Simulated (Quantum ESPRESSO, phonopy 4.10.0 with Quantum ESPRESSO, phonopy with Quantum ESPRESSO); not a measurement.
# WSe2, 1 layer: phonons by finite displacements, part 2 of 2

How does WSe2, 1 layer vibrate?

Quantum ESPRESSO 7.5; DFT PBEsol+D3(BJ), plane waves, GBRV ultrasoft pseudopotentials (first level; the others are named where they enter).

So far. Step 4 (From forces to phonons, Quantum ESPRESSO PBEsol+D3(BJ) …): The lowest mode on the 3×3×1 mesh, acoustic ones at Γ apart, lies at 90 cm⁻¹.

## 7. From forces to phonons, Quantum ESPRESSO PBEsol+D2 (own cell) (continued)

The phonon density of states has structure finer than the step of the table below, so its rows give means over 10 cm⁻¹, whole bins alone (the curve runs from -10 to 330 cm⁻¹). Peaks (cm⁻¹: height): Se 90.4: 0.0315, 113.9: 0.0270, 190.8: 0.0498, 212.2: 0.126, 244.2: 0.06, 263.4: 0.101; W 90.4: 0.0475, 118.2: 0.0384, 244.2: 0.0532, 263.4: 0.0478.

Phonopy on the run's constants, 19x19x1 mesh, Gaussian sigma 2.4 cm-1. Table of phonon density of states by wavenumber; means over each step; values in 1/cm⁻¹/cell:

| wavenumber (cm⁻¹) | Se | W |
| --- | --- | --- |
| 0 | 4.6e-4 | 5.3e-4 |
| 10 | 0.00142 | 0.00161 |
| 20 | 0.00256 | 0.00285 |
| 30 | 0.00376 | 0.00411 |
| 40 | 0.00501 | 0.00540 |
| 50 | 0.00571 | 0.00616 |
| 60 | 0.00680 | 0.00739 |
| 70 | 0.00917 | 0.00996 |
| 80 | 0.0134 | 0.0162 |
| 90 | 0.0251 | 0.0375 |
| 100 | 0.0122 | 0.0159 |
| 110 | 0.0214 | 0.0283 |
| 120 | 0.0190 | 0.0296 |
| 130 | 0.00382 | 0.00445 |
| 140 | 5.0e-5 | 5.5e-5 |
| 150 | 0 | 0 |
| 160 | 2.0e-6 | 0 |
| 170 | 0.00716 | 5.4e-6 |
| 180 | 0.0326 | 9.3e-5 |
| 190 | 0.0459 | 3.1e-4 |
| 200 | 0.0359 | 4.5e-4 |
| 210 | 0.0979 | 9.4e-4 |
| 220 | 0.0610 | 0.00258 |
| 230 | 0.00928 | 0.00197 |
| 240 | 0.0331 | 0.0281 |
| 250 | 0.0310 | 0.0262 |
| 260 | 0.0727 | 0.0391 |
| 270 | 0.0269 | 0.0153 |
| 280 | 0.00564 | 0.00532 |
| 290 | 0.00465 | 0.00422 |
| 300 | 0.00399 | 0.00352 |
| 310 | 0.00199 | 0.00173 |
| 320 | 1.4e-5 | 1.2e-5 |

Harmonic thermodynamic functions per atom, summed by phonopy over a mesh off the zone centre; melting is ignored. Thermodynamic functions:

| T (K) | F_vib (meV/atom) | S (J/mol-atom/K) | C_V (J/mol-atom/K) |
| --- | --- | --- | --- |
| 0 | 34.29 | 0 | 0 |
| 50 | 33.69 | 3.373 | 6.017 |
| 100 | 30.2 | 10.27 | 14.35 |
| 200 | 12.68 | 22.88 | 21.24 |
| 300 | -15.96 | 31.92 | 23.17 |
| 400 | -52.71 | 38.71 | 23.92 |
| 500 | -95.72 | 44.09 | 24.28 |
| 600 | -143.8 | 48.53 | 24.48 |
| 700 | -196.1 | 52.32 | 24.6 |
| 800 | -252.1 | 55.61 | 24.68 |
| 900 | -311.2 | 58.52 | 24.74 |
| 1000 | -373.2 | 61.12 | 24.77 |

The highest optical mode at Γ goes from 313.1 cm⁻¹ in the first level to 310.3 cm⁻¹, in a cell 2.2 % larger, which alone would push it that way.

## 8. The two compared: Quantum ESPRESSO PBEsol+D3(BJ) GBRV ultrasoft 40 (own cell) and Quantum ESPRESSO PBEsol+D2 GBRV ultrasoft 40 (own cell)

Modes are matched by rank at each shared wavevector, so modes of unlike symmetry can be paired where their order differs.

Worked out from the results:

| Quantity | Value |
| --- | --- |
| root-mean-square difference | 7.18 cm⁻¹ |
| largest difference | 15.58 cm⁻¹ |
| root-mean-square difference on the path | 7.2 cm⁻¹ |
| largest difference on the path | 15.6 cm⁻¹ |

The 12 of 24 modes that differ most. Frequencies side by side:

| q (reciprocal lattice) | mode | Quantum ESPRESSO PBEsol+D3(BJ) GBRV ultrasoft 40 (own cell) (cm⁻¹) | Quantum ESPRESSO PBEsol+D2 GBRV ultrasoft 40 (own cell) (cm⁻¹) |
| --- | --- | --- | --- |
| 0.3333 0 0 | 1 | 90.42 | 80.36 |
| 0.3333 0 0 | 2 | 92.19 | 85.62 |
| 0.3333 0 0 | 3 | 127.7 | 115.7 |
| 0.3333 0 0 | 5 | 218.1 | 211.9 |
| 0.3333 0 0 | 6 | 224.2 | 218.5 |
| 0.3333 0.3333 0 | 1 | 99.62 | 84.04 |
| 0.3333 0.3333 0 | 2 | 125 | 115.5 |
| 0.3333 0.3333 0 | 3 | 143.1 | 131.2 |
| 0.3333 0.3333 0 | 5 | 215.3 | 208.5 |
| 0.3333 0.3333 0 | 6 | 217 | 209.8 |
| 0.3333 0.3333 0 | 7 | 258.8 | 250.3 |
| 0.3333 0.3333 0 | 8 | 259.7 | 252 |

Lines: Quantum ESPRESSO PBEsol+D3(BJ) GBRV ultrasoft 40 (own cell). The phonon branches at the labelled points (cm⁻¹):

| point | branch 1 | branch 2 | branch 3 | branch 4 | branch 5 | branch 6 | branch 7 | branch 8 | branch 9 |
| --- | --- | --- | --- | --- | --- | --- | --- | --- | --- |
| Γ | 0 | 0 | 0 | 175 | 175 | 250 | 250 | 251 | 313 |
| halfway | 65 | 75 | 112 | 185 | 209 | 225 | 248 | 270 | 286 |
| M | 103 | 122 | 133 | 195 | 216 | 230 | 245 | 266 | 269 |
| halfway | 106 | 122 | 133 | 206 | 214 | 222 | 253 | 262 | 266 |
| K | 100 | 125 | 143 | 211 | 215 | 217 | 259 | 260 | 262 |
| halfway | 76 | 88 | 117 | 190 | 213 | 222 | 250 | 269 | 280 |
| Γ | 0 | 0 | 0 | 175 | 175 | 250 | 250 | 251 | 313 |

The same for Quantum ESPRESSO PBEsol+D2 GBRV ultrasoft 40 (own cell):

| point | branch 1 | branch 2 | branch 3 | branch 4 | branch 5 | branch 6 | branch 7 | branch 8 | branch 9 |
| --- | --- | --- | --- | --- | --- | --- | --- | --- | --- |
| Γ | 0 | 0 | 0 | 173 | 173 | 247 | 247 | 249 | 310 |
| M | 92 | 114 | 121 | 190 | 211 | 222 | 238 | 259 | 263 |
| K | 84 | 116 | 131 | 206 | 208 | 210 | 250 | 252 | 258 |
| Γ | 0 | 0 | 0 | 173 | 173 | 247 | 247 | 249 | 310 |

Differences on the mesh leave out the acoustic modes at Γ and count each listed wavevector once.

The largest difference on the solved modes is 15.6 cm⁻¹, 5.0 % of the first level's highest frequency, between 100 and 84 cm⁻¹ as paired by rank.

## 9. All levels side by side

Results and cost are set side by side.

No LO-TO term in any row. Ladder, by row:

| level | volume (Å³/atom) | highest (cm⁻¹) | mean (cm⁻¹) | softest on the mesh (cm⁻¹) | zero-point energy (eV/cell) | CPU time (s) | supercell |
| --- | --- | --- | --- | --- | --- | --- | --- |
| Quantum ESPRESSO PBEsol+D3(BJ) GBRV ultrasoft 40 (own cell) | 55.71 | 313.1 | 191.1 | 90.4 | 0.1066 | 20718 | 3x3x1 |
| Quantum ESPRESSO PBEsol+D2 GBRV ultrasoft 40 (own cell) | 56.9 | 310.3 | 184.4 | 80.4 | 0.1029 | 21198 | 3x3x1 |

The highest mode spans 310.3 to 313.1 cm⁻¹ over the rows.

## 10. Results

| Item | Value |
| --- | --- |
| space group after relaxation | P-6m2 |
| highest optical zone-centre mode (no LO-TO term) (first level) | 313.1 cm⁻¹ |
| lowest mode on the q mesh (acoustic ones at the zone centre apart) (first level) | 90.4 cm⁻¹ |
| zero-point energy per atom (first level) | 35.5 meV |
| heat capacity at 300 K (first level) | 23.1 J/(mol atoms K) |
| highest frequency, Quantum ESPRESSO PBEsol+D3(BJ) GBRV ultrasoft 40 (own cell) | 313.1 cm⁻¹ |
| highest frequency, Quantum ESPRESSO PBEsol+D2 GBRV ultrasoft 40 (own cell) | 310.3 cm⁻¹ |

In words: Each in its own relaxed cell, Quantum ESPRESSO PBEsol+D2 GBRV ultrasoft 40 misses Quantum ESPRESSO PBEsol+D3(BJ) GBRV ultrasoft 40 by 2.3 % of its highest frequency (root mean square). With Quantum ESPRESSO PBEsol+D3(BJ), WSe2 is stable on the wavevectors solved, and its spectrum reaches 313 cm⁻¹. Where modes are paired by rank, a crossing of modes can hide larger changes than these shares show. These are harmonic frequencies at zero temperature: anharmonic shifts and linewidths and thermal expansion are left out. Spin-orbit coupling is left out, which can matter for the heavy elements here. The sheet is repeated along c with vacuum between and no cut of the Coulomb interaction; the bending branch near Γ is rough. The cell holds a single layer. Volumes include the vacuum, so their changes are changes of area.

Simulated data, not a measurement (program: phonopy 4.10.0 with Quantum ESPRESSO).

Measured cost of this study's runs, whether or not they are used above (Quantum ESPRESSO, WSe2), all on 4 threads of Arm Neoverse N1, shared host:

| run | level | atoms | k-mesh | supercell | wall time |
| --- | --- | --- | --- | --- | --- |
| relax cell and atoms | PBEsol+D3(BJ) | 3 | 9×9×1 | – | 2.8 min |
| forces on displaced supercells | PBEsol+D3(BJ) | 3 in the unit cell | 3×3×1 | 3×3×1 | 84 min |
| forces on displaced supercells | PBEsol+D2 | 3 in the unit cell | 3×3×1 | 3×3×1 | 85 min |

[Hosts, paths, dates, database ids (printed as entryN), source tags and the programs' standing remarks are cut or masked in the printed files.]
